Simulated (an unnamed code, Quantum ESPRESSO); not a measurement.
# STM maps of silicene, 3×3 cell, one Si replaced by B, part 3 of 6

Aim: filled- and empty-state images of silicene, 3×3 cell, one Si replaced by B in the Tersoff-Hamann picture.

Quantum ESPRESSO 7.5; plane-wave DFT, PBEsol, GBRV ultrasoft pseudopotentials; geometry and cross-check by the unnamed code with PAW datasets.

So far. Step 2 (Geometry from the unnamed code): The relaxation lowers the energy by 80 meV an atom. Step 4 (Electrostatic potential): The vacuum is flat to 1.0 meV/Å, so its level is well defined. Inside the slab the curve depends on the local part of the pseudopotentials; only the vacuum level has a meaning of its own.

## 5. Non-self-consistent run on a denser mesh

An energy window needs more k-points and empty bands than the ground state, and tightly converged tails in the vacuum.

Input file nscf.in:

```
&control
  prefix = 'nscf'
  outdir = './out'
  pseudo_dir = './pseudo'
  calculation = 'nscf'
/
&system
  ibrav = 0
  nat = 18
  ntyp = 2
  ecutwfc = 40
  ecutrho = 200
  occupations = 'smearing'
  smearing = 'gaussian'
  degauss = 0.01
  nbnd = 52
  nspin = 2
  starting_magnetization(2) = 0.17
/
&electrons
  conv_thr = 1e-09
  mixing_beta = 0.4
  electron_maxstep = 120
  mixing_mode = 'local-TF'
  diago_full_acc = .true.
/
ATOMIC_SPECIES
  Si  28.0850  si_pbesol_v1.uspp.F.UPF
  B   10.8100  b_pbesol_v1.4.uspp.F.UPF
CELL_PARAMETERS angstrom
  11.60999999997845 0.00000000000000 0.00000000000000
  -5.80499999998922 10.05455493791867 0.00000000000000
  0.00000000000000 0.00000000000000 15.45000000000000
ATOMIC_POSITIONS crystal
  Si  0.209506921773 0.123826411561 0.496027684645
  Si  0.209506921773 0.419013843546 0.496027684645
  Si  0.221384056650 0.777358694992 0.490138782236
  Si  0.555974638342 0.111949276683 0.490138782236
  Si  0.554259981129 0.443796657231 0.489005027065
  Si  0.555974638342 0.777358694992 0.490138782236
  Si  0.914319489788 0.123826411561 0.496027684645
  Si  0.889536676102 0.443796657231 0.489005027065
  Si  0.889536676102 0.779073352205 0.489005027065
  B   0.111111111111 0.222222222222 0.500599164386
  Si  0.113177479406 0.550460403860 0.508480359197
  Si  0.113177479406 0.896050408879 0.508480359197
  Si  0.437282924454 0.220155853927 0.508480359197
  Si  0.437282924454 0.550460403860 0.508480359197
  Si  0.444444444444 0.888888888889 0.513070105691
  Si  0.782872929473 0.220155853927 0.508480359197
  Si  0.777777777778 0.555555555556 0.509934092904
  Si  0.782872929473 0.896050408879 0.508480359197
K_POINTS automatic
  5 5 1 0 0 0
```

Run with:

```console
> cp -r out/scf.save out/nscf.save
> cp out/scf.xml out/nscf.xml
> OMP_NUM_THREADS=1 mpirun -n 4 pw.x -nk 1 -in nscf.in > nscf.out
```

What it wrote:

```text
[banner, memory and clock lines left out]
Program PWSCF v.7.5 starts
[citation notice left out]

[...]
Message from routine setup:
[...]
bravais-lattice index     =            0
     lattice parameter (alat)  =      21.9397  a.u.
     unit-cell volume          =   12170.8289 (a.u.)^3
     number of atoms/cell      =           18
     number of atomic types    =            2
     number of electrons       =        71.00
     number of Kohn-Sham states=           52
     kinetic-energy cutoff     =      40.0000  Ry
     charge density cutoff     =     200.0000  Ry
     Exchange-correlation= SLA  PW   PSX  PSC
                           (   1   4  10   8   0   0   0)

[...]
PseudoPot. # 1 for Si read from file:
     ./pseudo/si_pbesol_v1.uspp.F.UPF
     Pseudo is Ultrasoft + core correction, Zval =  4.0
     Generated by new atomic code, or converted to UPF format
     Using radial grid of  899 points,  6 beta functions with:
                l(1) =   0
                l(2) =   0
                l(3) =   1
                l(4) =   1
                l(5) =   2
                l(6) =   2
     Q(r) pseudized with  8 coefficients,  rinner =    0.900   0.900   0.900
                                                       0.900   0.900

     PseudoPot. # 2 for B  read from file:
     ./pseudo/b_pbesol_v1.4.uspp.F.UPF
     Pseudo is Ultrasoft + core correction, Zval =  3.0
     Generated by new atomic code, or converted to UPF format
     Using radial grid of  781 points,  4 beta functions with:
                l(1) =   0
                l(2) =   0
                l(3) =   1
                l(4) =   1
     Q(r) pseudized with  8 coefficients,  rinner =    1.100   1.100   1.100

     atomic species   valence    mass     pseudopotential
     Si                4.00    28.08500     Si( 1.00)
     B                 3.00    10.81000     B ( 1.00)

     Starting magnetic structure
     atomic species   magnetization
     Si              0.000
     B               0.170

      6 Sym. Ops. (no inversion) found ( 4 have fractional translation)

[...]
number of k points=     5  Gaussian smearing, width (Ry)=  0.0100
[...]
Dense  grid:   581639 G-vectors     FFT dimensions: ( 108, 108, 135)

     Smooth grid:   416073 G-vectors     FFT dimensions: (  90,  90, 120)

     Generating pointlists ...
     new r_m :   0.0703 (alat units)  1.5434 (a.u.) for type    1
     new r_m :   0.0703 (alat units)  1.5434 (a.u.) for type    2

     The potential is recalculated from file :
     ./out/nscf.save/charge-density

     negative rho (up, down):  3.119E-03 3.119E-03
     Starting wfcs are   72 randomized atomic wfcs

     Band Structure Calculation
     Davidson diagonalization with overlap

     ethr =  1.41E-12,  avg # of iterations = 67.5

     End of band structure calculation

 ------ SPIN UP ------------

          k = 0.0000 0.0000 0.0000 ( 52007 PWs)   bands (ev):

   -13.5684 -12.4097 -12.3771 -12.3771 -12.2672 -12.2672 -12.2446 -10.3474
   -10.3474 -10.3185 -10.3000  -8.2785  -8.2785  -8.2455  -8.1872  -8.1872
    -7.9980  -7.0634  -7.0634  -5.4989  -5.1493  -5.1493  -5.0629  -4.9164
    -4.9164  -4.7895  -4.3725  -4.3130  -4.3130  -4.2619  -4.2063  -4.2063
    -3.8398  -3.8398  -2.4007  -2.3610  -2.3363  -2.3363  -1.3985  -1.3985
    -1.3411  -1.2672  -1.2184  -1.2184  -0.8493  -0.3963  -0.3667  -0.3667
    -0.2230  -0.2230  -0.0923   0.4149

          k = 0.0000 0.2309 0.0000 ( 51960 PWs)   bands (ev):

   -13.5172 -12.7643 -12.5178 -12.5176 -12.0453 -12.0388 -11.8313 -10.8013
   -10.7997  -9.8932  -9.8691  -9.0438  -8.6770  -8.5909  -7.7887  -7.7284
    -7.2489  -6.9115  -6.9104  -5.4563  -5.3987  -5.3330  -5.2233  -5.0843
    -5.0188  -4.7298  -4.6974  -4.4905  -4.4340  -4.2502  -4.0282  -4.0128
    -3.9071  -3.8050  -2.8218  -2.7913  -1.9350  -1.9270  -1.5216  -1.1591
    -1.1314  -1.0507  -0.9658  -0.8416  -0.8219  -0.6626  -0.6505  -0.5137
     0.0792   0.0830   0.4049   0.4115

[...]
the Fermi energy is    -2.8852 ev
     (compare with:    -3.0192 eV, computed in scf)

[...]
```

Read from the output:

| Item | Value |
| --- | --- |
| Fermi energy | -2.885 eV |

## 6. States from -1 to 0 eV

plot_num = 10 sums |ψ|² between emin and emax. In the Tersoff-Hamann picture the current is taken as proportional to this sum, best at low bias; filled states show at negative sample bias.

Input file ildos0.in:

```
&inputpp
  prefix = 'nscf'
  outdir = './out'
  filplot = 'ildos0.dat'
  plot_num = 10
  emin = -3.8852
  emax = -2.8852
/
```

Run with:

```console
> OMP_NUM_THREADS=1 mpirun -n 4 pp.x -in ildos0.in > ildos0.out
```

What it wrote:

```text
[banner, memory and clock lines left out]
Program POST-PROC v.7.5 starts

          URL

     ./out/nscf.save/

     IMPORTANT: XC functional enforced from input :
     Exchange-correlation= PBESOL
                           (   1   4  10   8   0   0   0)
     Any further DFT definition will be discarded
     Please, verify this is what you really want

     negative rho (up, down):  3.119E-03 3.119E-03

     Calling punch_plot, plot_num =  10
     Writing data to file  ildos0.dat
     Message from routine chdens:
     namelist plot not found or invalid, exiting
```

This step gave:

```
corrugation, -1 to 0 eV, current set at 2.5 Å                                   : 1.184 Å
corrugation, -1 to 0 eV, current set at 3.5 Å                                   : 0.8394 Å
decay constant κ of the states from -1 to 0 eV (the density falls as exp(−2κz)) : 1.391 Å⁻¹
```

Window -1 to 0 eV. The planar mean of the window's density by height over the top atom:

```csv
height over the top atom (Å),planar mean of the window's density (e/Å³)
1.50,0.00786
1.70,0.00499
1.90,0.00308
2.10,0.00186
2.30,0.00110
2.50,6.5e-4
2.70,3.8e-4
2.90,2.2e-4
3.10,1.3e-4
3.30,7.3e-5
3.50,4.1e-5
3.70,2.3e-5
3.90,1.3e-5
4.10,7.4e-6
4.30,4.3e-6
4.50,2.5e-6
4.70,1.5e-6
4.90,7.7e-7
```

Density over a1 and a2. Window -1 to 0 eV about the Fermi level; constant height, 2.5 Å over the top atom.

Ten even steps from '_' (0.14 × 1e-3 e/Å³) to '@' (1.31 × 1e-3 e/Å³), each cell a mean:
```
__..--++##%%%%**==::..____..--==**####**==::..____..--++##%%%%**==::..__
::==**%%@@@@%%**==::....::==**%%@@@@%%**==::....::==**%%@@@@%%**==::....
==**##@@@@%%##++==------==**%%@@@@@@##++==------==**##@@@@%%##++----::--
++****##****++==========++**######**++==========++****##****++==========
----==================================================================--
......::::--======----::......::::--======----::........::----====--::::
______..--==++++==--..______..::--==++====::..________..::======--::..__
____..--++****++==::..____..::--++****++--::________..--==++**++--::____
..::==**%%%%##**==::::..::--++##%%%%##++--::..__..::==**##%%##++--::..__
--++##%%@@@@%%**++==--==++**%%@@@@%%##++--::::::--++##%%@@%%##++--::::::
++**##%%%%%%##**++++++****##%%%%%%##++==------==++**######**++==------==
==++++++****************++++++++++======================================
::::::--====++++++++====--::::::----======----::::::::::::----====----::
____....--====++==--::..______..::--====--::..________..::--======--::..
____..::----==--::..________..--==++++++--::________..::==++++++==::..__
__..::::--==----::..____..::==++######++--::______..--++######**==::..__
::::----====----::::::--==++##%%@@%%##++--::::::--==**%%@@@@%%**==--::::
--------==============++**##%%@@%%##**++==----==++**##%%@@%%##**++======
==----------==++++**********##****++++==========++****####********++++==
::....::--==++******++====--------============--------====++++****++==--
____....--==++**++==--::........::--======--::........::--==****++==--..
____..::==******++--..______..::--==++++==::..______..::==******++--..__
```
Columns: a1 from 0 to 0.972; rows upwards: a2 from 0 to 0.972.

Tip height over the top atom over a1 and a2. Window -1 to 0 eV about the Fermi level; constant current, set by the mean density at 2.5 Å.

Values in Å, 12 rows by 16 columns, each cell a mean:
```
2.25 2.59 2.69 2.58 2.25 2.15 2.48 2.67 2.62 2.35 2.12 2.38 2.65 2.68 2.48 2.14
2.58 2.69 2.67 2.54 2.45 2.54 2.68 2.71 2.59 2.46 2.49 2.63 2.70 2.62 2.48 2.44
2.44 2.46 2.49 2.52 2.50 2.47 2.48 2.50 2.52 2.51 2.47 2.44 2.46 2.48 2.49 2.46
1.88 2.23 2.49 2.52 2.31 1.99 2.15 2.44 2.54 2.38 2.00 1.96 2.33 2.50 2.44 2.13
2.20 2.55 2.66 2.57 2.28 2.21 2.50 2.66 2.59 2.31 2.05 2.32 2.61 2.63 2.43 2.08
2.57 2.70 2.70 2.61 2.53 2.60 2.69 2.69 2.56 2.43 2.46 2.61 2.69 2.61 2.46 2.43
2.47 2.52 2.58 2.61 2.59 2.53 2.49 2.48 2.49 2.48 2.44 2.44 2.45 2.48 2.49 2.47
1.96 2.26 2.48 2.50 2.30 2.00 2.14 2.42 2.52 2.36 1.98 1.95 2.33 2.51 2.46 2.18
2.15 2.38 2.47 2.38 2.16 2.18 2.49 2.65 2.59 2.32 2.07 2.33 2.61 2.65 2.48 2.17
2.46 2.47 2.48 2.48 2.51 2.60 2.69 2.70 2.58 2.45 2.48 2.63 2.71 2.67 2.57 2.48
2.35 2.34 2.49 2.60 2.59 2.53 2.49 2.50 2.52 2.51 2.48 2.48 2.54 2.60 2.61 2.51
1.93 2.29 2.57 2.60 2.37 2.03 2.15 2.44 2.54 2.40 2.07 2.08 2.44 2.61 2.55 2.23
```
Columns: a1 from 0 to 0.972; rows upwards: a2 from 0 to 0.972.

Density over a1 and a2. Window -1 to 0 eV about the Fermi level; constant height, 3.5 Å over the top atom.

Ten even steps from '0' (0.90 × 1e-5 e/Å³) to '9' (7.16 × 1e-5 e/Å³), each cell a mean:
```
134689985332133577765221234699975321
346899984423346788865332347999974322
479989864434577888764434579989854334
577777566565677776655556578876655545
444445555564555555555655444454554544
331344556433322334555543222333555423
012335564422112344655422012234443321
022357774332133467753321022356763220
235799985433347999863322225677764222
468889986556689989864323367777763323
588999877677799988744344577677644444
456666777777666554555554455554455554
333455666565433333555433322333455533
112244555532111234454322112233554322
011244543210012355754321012355754320
123244433211235689864312124579874321
323434433334468989863333347989975433
434444444566789999755445579999976554
433344556677788876655556578887877655
323244567676545444555554445566777554
111245777654232334555432233456777542
002356876532012345664321112466875420
```
Columns: a1 from 0 to 0.972; rows upwards: a2 from 0 to 0.972.

Tip height over the top atom over a1 and a2. Window -1 to 0 eV about the Fermi level; constant current, set by the mean density at 3.5 Å.

Ten even steps from '0' (2.97 Å) to '9' (3.70 Å), each cell a mean:
```
246789987643346789887642346789887532
568899887654578899887644568899887544
788999886666789999886666788998886666
888888777777888888777778888888777777
766667777776777777777777666677777776
444456777665555566777765444456777655
013467776643233567787542013456776542
024678886543345678876531025678876531
457899887665568899876433467899886533
778999987777789999886655678999876555
888989998988999998886676788988776666
777779988988877777777776777777777776
556677888877655566777665555556677765
234566887654324466776643223456776644
014566766431124578886431013578886532
344656664443456888876532356788887543
565666666556678999876555578899887665
666666666778989998887667888999998776
665666788889988887777778788889988887
554566888988767666777776667678898876
334467888876544566777654445678888764
014679998763233567777642335679997652
```
Columns: a1 from 0 to 0.972; rows upwards: a2 from 0 to 0.972.

Density of the states in the window in the ca plane at fractional y = 0.220, with atoms of B and Si within 0.2 Å of it.

Values in units of 1e-2 Å⁻³, 13 rows by 16 columns, each cell a mean:
```
0.0 0.0 0.0 0.0 0.0 0.1 1.0 1.6 1.0 1.2 0.2 0.0 0.0 0.0 0.0 0.0
0.0 0.0 0.0 0.0 0.0 0.1 1.1 2.2 1.4 1.9 0.3 0.0 0.0 0.0 0.0 0.0
0.0 0.0 0.0 0.0 0.0 0.2 1.6 3.8 4.7 4.5 0.5 0.0 0.0 0.0 0.0 0.0
0.0 0.0 0.0 0.0 0.0 0.1 1.2 2.3 2.3 3.1 0.4 0.0 0.0 0.0 0.0 0.0
0.0 0.0 0.0 0.0 0.0 0.1 1.0 1.2 0.8 1.0 0.2 0.0 0.0 0.0 0.0 0.0
0.0 0.0 0.0 0.0 0.0 0.1 1.0 1.3 0.9 1.1 0.2 0.0 0.0 0.0 0.0 0.0
0.0 0.0 0.0 0.0 0.0 0.2 1.3 2.6 2.7 3.5 0.4 0.0 0.0 0.0 0.0 0.0
0.0 0.0 0.0 0.0 0.0 0.2 1.6 3.7 4.3 4.3 0.5 0.0 0.0 0.0 0.0 0.0
0.0 0.0 0.0 0.0 0.0 0.1 1.1 2.0 1.2 1.7 0.3 0.0 0.0 0.0 0.0 0.0
0.0 0.0 0.0 0.0 0.0 0.1 1.0 1.5 1.1 1.2 0.2 0.0 0.0 0.0 0.0 0.0
0.0 0.0 0.0 0.0 0.0 0.1 1.2 2.5 2.5 1.8 0.2 0.0 0.0 0.0 0.0 0.0
0.0 0.0 0.0 0.0 0.0 0.2 1.6 7.2 7.7 2.8 0.2 0.0 0.0 0.0 0.0 0.0
0.0 0.0 0.0 0.0 0.0 0.1 1.1 2.1 2.1 1.6 0.2 0.0 0.0 0.0 0.0 0.0
```
Columns run along c (15.4 Å), rows up along a (11.6 Å). Atoms in or near the plane, at fractional coordinates: B at (0.50, 0.11), Si at (0.51, 0.44), Si at (0.51, 0.78).

Shared out to the nearest atoms, the density of the states in the window (by size) has 95 % on Si; its largest share on one atom is 6 % (Si12), and it takes 15 of the 18 atoms to pass 80 %.

## 7. States from 0 to 1 eV

Input file ildos1.in:

```
&inputpp
  prefix = 'nscf'
  outdir = './out'
  filplot = 'ildos1.dat'
  plot_num = 10
  emin = -2.8852
  emax = -1.8852
/
```

Run with:

```console
> OMP_NUM_THREADS=1 mpirun -n 4 pp.x -in ildos1.in > ildos1.out
```

This step gave:

```
decay constant κ of the states from 0 to 1 eV (the density falls as exp(−2κz)) : 1.416 Å⁻¹
```

Window 0 to 1 eV. The planar mean of the window's density by height over the top atom:

```csv
height over the top atom (Å),planar mean of the window's density (e/Å³)
1.50,0.00238
1.70,0.00149
1.90,9.1e-4
2.10,5.4e-4
2.30,3.2e-4
2.50,1.9e-4
2.70,1.1e-4
2.90,6.2e-5
3.10,3.5e-5
3.30,2.0e-5
3.50,1.1e-5
3.70,6.3e-6
3.90,3.5e-6
4.10,2.0e-6
4.30,1.1e-6
4.50,6.7e-7
4.70,3.9e-7
4.90,2.0e-7
```

Density over a1 and a2. Window 0 to 1 eV about the Fermi level; constant height, 2.5 Å over the top atom.

Ten even steps from '_' (0.16 × 1e-4 e/Å³) to '@' (4.89 × 1e-4 e/Å³), each cell a mean:
```
__..::==**##**++--::______..::==**####++--::______..::==**####++==::____
::--++##%%%%##++--::....::--++##@@@@##++--::......--++**%%%%##++--::....
--++**##%%##++==--::::--==**%%@@@@%%##++--::::::--++**##%%##**==--::::::
==++++++++====--------==++**######**++==--------==++++++++++==----::----
--------------------------========----------::::::------------------::::
..........::::----::::..........::::------::......__......::::----::::..
______..::--------::..________..::------::..__________..::--------::..__
____..::--==++==--::________..--==++++==::..________..--==++++==--::____
..::--++**##**++--::......--==**####**==::..____..::==**##%%##++--::..__
::==**##%%%%##++==------==++##%%%%##**==::::..::--++**%%@@%%**++--::..::
==++**######**++======++++**######**==--::::::--==**######**++==--::::--
--====++++++++++++++++++++++++====--------------==========--------------
::::::::--====++++====--::::::::::::::----::::::::::::::::::::----::::::
______..::--====--::::..______..::::----::::..________....::------::..__
______..::----::::..________..::--======::..________..::--======--::____
____....::::::::..______..::--++******==::..______..::==++****++--::..__
....::::::::::::....::::--==**##%%##**==::......::--++##%%%%##++==--::..
--::::::::::::------====++**##%%##**++--::::::::--++**##%%##**++====----
--::::::::----==++++++++++++**++++==------------====++****++++++++++==--
........::--==++++++====------::::::--------::::::::------==++++++++==::
______..::==++++++==::....__....::::------::....____..::--==++++++==::..
____..::--++++++==::..________..--======--::..______..::--++++++==--..__
```
Columns: a1 from 0 to 0.972; rows upwards: a2 from 0 to 0.972.

(Continued in part 4 of 6.)

[Logs are printed without paths, hosts, clocks, repeated set-up lines and the standing remarks that a program may print on its own settings, such as how far it seeks lower states.]

[Hosts, paths, dates, database ids (printed as entryN), source tags and the programs' standing remarks are cut or masked in the printed files.]

[Maps of the electrostatic potential energy from the unnamed code leave out the sawtooth potential of an applied field or a dipole correction, so their vacuum need not be flat; planar profiles and work functions include it.]
